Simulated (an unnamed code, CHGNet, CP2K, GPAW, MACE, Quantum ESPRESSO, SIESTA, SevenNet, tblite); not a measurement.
## CP2K runs on H-capped Ge nanowire along [001] with a Si core (65 atoms)

Aim: run H-capped Ge nanowire along [001] with a Si core (65 atoms) in CP2K and see how near its forces come to a plane-wave reference.

Program: CP2K 2026.2. Level of theory: the method is named at each step. Results are calculated unless marked as measured.

## 1. Set-up

The cell holds 65 atoms: 28 Ge, 9 Si and 28 H. Cell: a = 26.501 Å, b = 26.501 Å, c = 5.658 Å, α = 90.0°, β = 90.0°, γ = 90.0°. It derives from Ge (diamond-structure). Round section of size parameter 6.53 Å cut from diamond-structure Ge (a = 5.658 Å) along [001], 1 period, broken bonds capped with H, 12 Å of vacuum, Si core of radius 3.59 Å. Then every atom was moved at random, 0.02 Å r.m.s. a Cartesian component (hydrogen 0.6 of that). Regions: wire, 37 atoms (28 Ge and 9 Si); hydrogen, 28 atoms (28 H). Vacuum lies along a and b. The structure's axis is c.

The yardstick, on the same geometry:

| Item | Value |
| --- | --- |
| method | Kohn-Sham DFT, PBE, PAW, plane waves (unnamed code); cutoff 420 eV, Γ point, fermi-dirac smearing of 0.05 eV; PAW set soft_2 |
| r.m.s. force component | 0.5625 eV/Å |
| longest force | 2.161 eV/Å |
| gap (highest filled to lowest empty level) | 2.051 eV |
| SCF cycles | 10 |
| time | 43 s on 4 threads of Arm Neoverse V1, shared host |
| CPU time | 2.8 min |

## 2. PBE, DZVP-UZH, 450/50 Ry, diagonalisation

Method: Kohn-Sham DFT, PBE, GTH-PBE pseudopotentials, Gaussian and plane waves, DZVP-MOLOPT (UZH set), diagonalisation.

Contents of input.inp:

```
&GLOBAL
  PROJECT cell
  RUN_TYPE ENERGY_FORCE
  PRINT_LEVEL LOW
&END GLOBAL
&FORCE_EVAL
  METHOD QS
  &DFT
    BASIS_SET_FILE_NAME BASIS_MOLOPT_UZH
    POTENTIAL_FILE_NAME POTENTIAL_UZH
    &MGRID
      CUTOFF 450
      REL_CUTOFF 50
    &END MGRID
    &QS
      EPS_DEFAULT 1.0E-12
    &END QS
    &SCF
      SCF_GUESS ATOMIC
      EPS_SCF 5.0E-06
      MAX_SCF 200
      ADDED_MOS 14
      &DIAGONALIZATION
        ALGORITHM STANDARD
      &END DIAGONALIZATION
      &SMEAR ON
        METHOD FERMI_DIRAC
        ELECTRONIC_TEMPERATURE [K] 580
      &END SMEAR
      &MIXING
        METHOD BROYDEN_MIXING
        ALPHA 0.2
        NBROYDEN 12
        BETA 0.05
      &END MIXING
      &PRINT
        &RESTART OFF
        &END RESTART
      &END PRINT
    &END SCF
    &XC
      &XC_FUNCTIONAL PBE
      &END XC_FUNCTIONAL
    &END XC
    &PRINT
      &MULLIKEN ON
      &END MULLIKEN
      &HIRSHFELD ON
        SHAPE_FUNCTION DENSITY
      &END HIRSHFELD
      &MO ON
        EIGENVALUES T
        OCCUPATION_NUMBERS T
        MO_INDEX_RANGE 77 100
        &EACH
          QS_SCF 0
        &END EACH
        ADD_LAST NUMERIC
      &END MO
    &END PRINT
  &END DFT
  &SUBSYS
    &CELL
      A 26.50091 0.00000 0.00000
      B 0.00000 26.50091 0.00000
      C 0.00000 0.00000 5.65800
    &END CELL
    &TOPOLOGY
      COORD_FILE_NAME structure.xyz
      COORD_FILE_FORMAT XYZ
    &END TOPOLOGY
    &KIND Ge
      BASIS_SET DZVP-MOLOPT-PBE-GTH-q4
      POTENTIAL GTH-PBE-q4
    &END KIND
    &KIND Si
      BASIS_SET DZVP-MOLOPT-PBE-GTH-q4
      POTENTIAL GTH-PBE-q4
    &END KIND
    &KIND H
      BASIS_SET DZVP-MOLOPT-PBE-GTH-q1
      POTENTIAL GTH-PBE-q1
    &END KIND
  &END SUBSYS
  &PRINT
    &FORCES ON
    &END FORCES
  &END PRINT
&END FORCE_EVAL
```

Contents of structure.xyz:

```xyz
65

Ge 9.29387 9.25544 1.43498
Ge 9.22285 11.25282 2.85010
Ge 7.24164 11.24275 4.27671
Ge 7.26496 13.23826 0.00136
Ge 9.26763 13.25523 1.38219
Ge 9.24246 15.23882 2.83754
Ge 7.26973 15.22822 4.21889
Ge 9.26498 17.26932 1.39413
Ge 13.18950 7.23899 2.80422
Ge 11.21307 7.22812 4.28073
Ge 11.27587 9.19158 0.02801
Ge 13.23323 9.26207 1.42898
Si 13.21070 11.25494 2.79166
Si 11.28541 11.24460 4.24537
Si 11.27826 13.25708 0.00464
Si 13.22210 13.24621 1.42989
Si 13.25761 15.26929 2.82408
Si 11.22685 15.27009 4.24786
Ge 11.26819 17.26932 5.63531
Ge 13.26848 17.26243 1.44483
Ge 13.25337 19.29001 2.82985
Ge 11.26633 19.32897 4.25951
Ge 15.18052 7.23899 4.23235
Ge 15.23140 9.27373 0.04232
Ge 17.29555 9.25120 1.41331
Ge 17.24891 11.21625 2.80790
Si 15.28095 11.27110 4.19829
Si 15.28970 13.23641 5.65279
Ge 17.27250 13.29683 1.46186
Ge 17.26269 15.22636 2.80478
Si 15.23696 15.26161 4.22008
Ge 15.30507 17.26799 0.00543
Ge 17.32391 17.30536 1.37721
Ge 15.20463 19.24178 4.27784
Ge 19.29107 11.21651 4.19337
Ge 19.23489 13.22819 0.04662
Ge 19.27862 15.19986 4.23597
H 7.97783 9.25067 0.54294
H 9.20483 7.98684 2.25986
H 7.22971 10.00462 5.10623
H 5.97834 11.23321 3.35587
H 5.99292 13.24886 0.86601
H 6.01915 15.22212 3.38309
H 7.22335 16.48754 5.17283
H 8.01202 17.24229 0.57355
H 9.21437 18.52652 2.28696
H 13.27987 5.94972 1.92049
H 10.00939 7.23952 3.34139
H 11.22552 6.00564 5.11500
H 13.26132 20.47381 1.97679
H 9.98899 19.25238 3.33533
H 11.23718 20.51488 5.14522
H 16.47138 7.23687 3.35633
H 15.21682 6.02286 5.11868
H 18.46239 9.21993 0.52031
H 17.23407 7.99718 2.34360
[... 5 atom lines left out ...]
H 20.50481 11.25308 3.37652
H 20.50746 13.26079 0.84678
H 20.48414 15.25790 3.35316
H 19.28180 16.49973 5.14029
```

On the command line:

```console
> OMP_NUM_THREADS=2 cp2k.psmp -i input.inp > output.txt
```

Numbers of over 12 decimals in the logs are rounded to 6 here.

What it wrote:

```text
CP2K| version string:                                       CP2K version 2026.2
 CP2K| Input file name                                                 input.inp
 GLOBAL| Basis set file name                                    BASIS_MOLOPT_UZH
 GLOBAL| Potential file name                                       POTENTIAL_UZH
 GLOBAL| Run type                                                   ENERGY_FORCE
 GLOBAL| Total number of message passing processes                             1
 GLOBAL| Number of threads for this process                                    2
 TOTAL NUMBERS AND MAXIMUM NUMBERS
  Total number of            - Atomic kinds:                                   3
                             - Atoms:                                         65
                             - Shell sets:                                    65
                             - Shells:                                       269
                             - Primitive Cartesian functions:                288
                             - Cartesian basis functions:                    658
                             - Spherical basis functions:                    621
  Maximum angular momentum of- Orbital basis functions:                        2
                             - Local part of the GTH pseudopotential:          2
                             - Non-local part of the GTH pseudopotential:      4
 SCF PARAMETERS         Density guess:                                    ATOMIC
                        max_scf:                                             200
                        eps_scf:                                        5.00E-06
                        added MOs                                        14    0
                        Mixing method:                            BROYDEN_MIXING
                                                charge density mixing in g-space
                        Smear method:                                FERMI_DIRAC
                        Electronic temperature [K]:                        580.0
                        Electronic temperature [a.u.]:                  1.84E-03
                        Accuracy threshold:                             1.00E-10
 Extrapolation method: initial_guess
 Number of electrons:                                                        176
 Number of occupied orbitals:                                                 88
 Number of molecular orbitals:                                               102
 Number of orbital functions:                                                621
 Number of independent orbital functions:                                    621
 SCF WAVEFUNCTION OPTIMIZATION
  Step     Update method      Convergence         Total energy    Change
     1 NoMix/Diag. 0.20E+00     0.74708346      -160.9246772998 -1.61E+02
     2 Broy./Diag. 0.20E+00     0.05574409      -157.1477327634  3.78E+00
     3 Broy./Diag. 0.20E+00     0.15994584      -160.5836872412 -3.44E+00
     4 Broy./Diag. 0.20E+00     0.02030618      -161.8808947532 -1.30E+00
[...]
13 Broy./Diag. 0.20E+00     0.00001138      -161.3867326929 -1.63E-04
    14 Broy./Diag. 0.20E+00     0.00000459      -161.3868315931 -9.89E-05
  *** SCF run converged in    14 steps ***
  Electronic density on regular grids:       -175.9999999999        0.0000000001
  Core density on regular grids:              175.9999999995       -0.0000000005
  Total charge density on r-space grids:       -0.0000000004
  Total charge density g-space grids:          -0.0000000004
  Overlap energy of the core charge distribution:               2.98772e-05
  Self energy of the core charge distribution:               -365.544327
  Core Hamiltonian energy:                                     88.161809
  Hartree energy:                                             169.065950
  Exchange-correlation energy:                                -53.070294
  Electronic entropic energy:                                  -1.2058e-10
  Fermi energy:                                                -0.072604
  Total energy:                                              -161.386832
  Total energy (extrapolated to T->0):                       -161.386832
 MO| EIGENVALUES AND OCCUPATION NUMBERS
 MO|
 MO|  Index      Eigenvalue [a.u.]        Eigenvalue [eV]             Occupation
 MO|     77              -0.162579              -4.424008               2.000000
 MO|     78              -0.158334              -4.308493               2.000000
 MO|     79              -0.154671              -4.208818               2.000000
[...]
MO|     99              -0.001508              -0.041042               0.000000
 MO|    100               0.002148               0.058455               0.000000
 MO| Sum:                                                             176.000000
 MO| E(Fermi):           -0.072604 a.u.         -1.975658 eV
 !-----------------------------------------------------------------------------!
                     Mulliken Population Analysis
 #  Atom  Element  Kind  Atomic population                           Net charge
       1     Ge       1          3.680708                              0.319292
       2     Ge       1          4.182692                             -0.182692
       3     Ge       1          3.732540                              0.267460
[...]
64     H        3          1.068650                             -0.068650
      65     H        3          1.109964                             -0.109964
 # Total charge                            176.000000                  0.000000
 !-----------------------------------------------------------------------------!
 !-----------------------------------------------------------------------------!
                           Hirshfeld Charges
  #Atom  Element  Kind  Ref Charge     Population                    Net charge
      1       Ge     1       4.000          3.899                         0.101
      2       Ge     1       4.000          3.990                         0.010
      3       Ge     1       4.000          3.886                         0.114
[...]
64       H      3       1.000          1.063                        -0.063
     65       H      3       1.000          1.058                        -0.058
  Total Charge                                                           -0.000
 !-----------------------------------------------------------------------------!
 ENERGY| Total FORCE_EVAL ( QS ) energy [hartree]           -161.386942
 FORCES| Atomic forces [hartree/bohr]
 FORCES|   Atom     x               y               z               |f|
 FORCES|      1 -1.24580994E-02  8.35768446E-03 -9.74284525E-03   1.78879335E-02
 FORCES|      2  1.42083311E-02  2.05298297E-03  5.86015288E-03   1.55058957E-02
 FORCES|      3 -5.50108931E-03  1.59327729E-02 -1.86819848E-02   2.51621102E-02
[...]
FORCES|     64  1.47441964E-02 -1.94101617E-03 -9.96529762E-03   1.79015650E-02
 FORCES|     65  3.20971162E-03 -9.11816045E-03 -1.16483850E-02   1.51369737E-02
 FORCES| Sum    -4.09209910E-07  1.61275631E-06 -4.18917161E-06
 FORCES| Total atomic force                                       4.50750424E-06
```

Hardware: 2 threads of Arm Neoverse V1, shared host.

Banners, paths, timers and routine set-up lines are dropped from the logs unmarked, and long logs keep their key lines alone; longer cuts are marked.

Against the reference:

```yaml
r_m_s_force_component: 0.5489 eV/Å
r_m_s_difference_of_force_components: 28.86 meV/Å
longest_difference_of_force_vectors: 87.25 meV/Å
force_difference_over_r_m_s_force: 5.13 %
slope_of_forces_against_the_reference_s: 0.9749
correlation_of_force_components: 0.999
spacing_of_highest_filled_and_lowest_empty_level: 2.124 eV
gap_difference: 0.0723 eV
```

Length of the force difference by element (eV/Å):

```
element  atoms   mean   most
     Ge     28  0.049  0.086
      H     28  0.041  0.087
     Si      9  0.045  0.056
```

Levels nearest the highest filled one (eV from it): -1.39, -1.28, -1.18, -0.92, -0.87, -0.81, -0.80, -0.74, -0.29, -0.27, -0.16, 0.00, 2.12, 2.19, 2.24, 2.27, 2.38, 2.47, 2.59, 2.70, 2.74, 2.78, 2.99, 3.09.

The surroundings of Ge33, which bears the longest force, nearest first, numbered as they follow in the input and with coordinates relative to it.

```
atom      x      y      z  distance (Å)  bonds  Hirshfeld charge (e)     Fx     Fy  Fz (eV/Å)
Ge33   0.00   0.00   0.00          0.00      4                  0.12  -1.60  -0.94       0.95
 H57   1.19  -0.06  -0.83          1.45      1                 -0.06   1.38   0.18      -0.79
 H58  -0.09   1.23   0.88          1.51      1                 -0.06   0.19   0.37       0.15
Ge32  -2.02  -0.04  -1.37          2.44      4                  0.01  -0.33  -0.67      -0.23
Ge30  -0.06  -2.08   1.43          2.52      4                  0.01  -0.30   1.18       0.82
 H65   1.96  -0.81  -1.89          2.84      1                 -0.06   0.17  -0.47      -0.60
 H59  -0.83   1.97   1.97          2.90      1                 -0.06  -0.48   0.14       0.57
Ge34  -2.12   1.94  -2.76          3.98      4                  0.10   0.39  -0.35      -0.78
Ge29  -0.05  -4.01   0.08          4.01      4                  0.01  -0.54  -0.94      -0.85
```

Forces lie 5.1 % from the reference's.

## 3. PBE, TZV2P-UZH, 450/50 Ry, diagonalisation

Method: Kohn-Sham DFT, PBE, GTH-PBE pseudopotentials, Gaussian and plane waves, TZV2P-MOLOPT (UZH set), diagonalisation.

input.inp, as its differences from that of step 2:

```diff
@@ -67,8 +67,31 @@
     &END CELL
-    &TOPOLOGY
-      COORD_FILE_NAME structure.xyz
-      COORD_FILE_FORMAT XYZ
-    &END TOPOLOGY
+    &COORD
+      Ge 9.29387 9.25544 1.43498
+      Ge 9.22285 11.25282 2.85010
+      Ge 7.24164 11.24275 4.27671
+      Ge 7.26496 13.23826 0.00136
+      Ge 9.26763 13.25523 1.38219
+      Ge 9.24246 15.23882 2.83754
+      Ge 7.26973 15.22822 4.21889
+      Ge 9.26498 17.26932 1.39413
+      Ge 13.18950 7.23899 2.80422
+      Ge 11.21307 7.22812 4.28073
+      Ge 11.27587 9.19158 0.02801
+      Ge 13.23323 9.26207 1.42898
+      Si 13.21070 11.25494 2.79166
+      Si 11.28541 11.24460 4.24537
+      Si 11.27826 13.25708 0.00464
+      Si 13.22210 13.24621 1.42989
+      Si 13.25761 15.26929 2.82408
+      Si 11.22685 15.27009 4.24786
+      Ge 11.26819 17.26932 5.63531
+      Ge 13.26848 17.26243 1.44483
+[... 41 atom lines left out ...]
+      H 20.50481 11.25308 3.37652
+      H 20.50746 13.26079 0.84678
+      H 20.48414 15.25790 3.35316
+      H 19.28180 16.49973 5.14029
+    &END COORD
     &KIND Ge
-      BASIS_SET DZVP-MOLOPT-PBE-GTH-q4
+      BASIS_SET TZV2P-MOLOPT-PBE-GTH-q4
       POTENTIAL GTH-PBE-q4
@@ -76,3 +99,3 @@
     &KIND Si
-      BASIS_SET DZVP-MOLOPT-PBE-GTH-q4
+      BASIS_SET TZV2P-MOLOPT-PBE-GTH-q4
       POTENTIAL GTH-PBE-q4
@@ -80,3 +103,3 @@
     &KIND H
-      BASIS_SET DZVP-MOLOPT-PBE-GTH-q1
+      BASIS_SET TZV2P-MOLOPT-PBE-GTH-q1
       POTENTIAL GTH-PBE-q1
```

On the command line:

```console
> OMP_NUM_THREADS=1 mpirun -np 4 cp2k.psmp -i input.inp > output.txt
```

What it wrote:

```text
CP2K| version string:                                       CP2K version 2026.2
 CP2K| Input file name                                                 input.inp
 GLOBAL| Basis set file name                                    BASIS_MOLOPT_UZH
 GLOBAL| Potential file name                                       POTENTIAL_UZH
[... lines left out ...]
                        Smear method:                                FERMI_DIRAC
[... lines left out ...]
 Number of electrons:                                                        176
[... lines left out ...]
  Step     Update method    Convergence         Total energy    Change
[... lines left out ...]
  *** SCF run converged in    15 steps ***
[... lines left out ...]
  Fermi energy:                                                -0.072397
  Total energy:                                              -161.495333
  Total energy (extrapolated to T->0):                       -161.495333
[... lines left out ...]
 MO| E(Fermi):           -0.072397 a.u.         -1.970018 eV
[... lines left out ...]
     65       H      3       1.000          1.059                        -0.059
  Total Charge                                                           -0.000
 !-----------------------------------------------------------------------------!
 ENERGY| Total FORCE_EVAL ( QS ) energy [hartree]           -161.495358
 FORCES| Atomic forces [hartree/bohr]
 FORCES|   Atom     x               y               z               |f|
 FORCES|      1 -1.21829127E-02  8.41424139E-03 -9.67153699E-03   1.76850628E-02
 FORCES|      2  1.43250741E-02  2.42175815E-03  5.67927016E-03   1.55989349E-02
 FORCES|      3 -5.20146631E-03  1.57573031E-02 -1.81753122E-02   2.46107665E-02
[...]
FORCES|     64  1.49426701E-02 -1.93699612E-03 -1.01741143E-02   1.81809776E-02
 FORCES|     65  3.02955725E-03 -8.81475437E-03 -1.12721899E-02   1.46267008E-02
 FORCES| Sum    -9.86945684E-07  1.55603298E-06 -1.48056512E-06
 FORCES| Total atomic force                                       2.36376257E-06
```

Against the reference:

```
r.m.s. force component                           : 0.5485 eV/Å
r.m.s. difference of force components            : 24.04 meV/Å
longest difference of force vectors              : 92.05 meV/Å
force difference over r.m.s. force               : 4.274 %
slope of forces against the reference's          : 0.9745
correlation of force components                  : 0.9994
gap (highest filled to lowest empty level) : 2.069 eV
gap difference                                   : 0.0173 eV
```

Against the first run (5.1 %), the force difference from the reference is 4.3 %, with 1465 basis functions against 621: the larger basis brings the forces nearer.

[end of part 1 of 4]

[Also dropped from logs without a mark: logging warnings of Python, and SIESTA's first energy breakdown and zero terms.]

[Logs are printed without paths, hosts, clocks, repeated set-up lines and the standing remarks that a program may print on its own settings, such as how far it seeks lower states.]

[Hosts, paths, dates, database ids (printed as entryN), source tags and the programs' standing remarks are cut or masked in the printed files.]

[This study's Quantum ESPRESSO runs used version 7.5.]
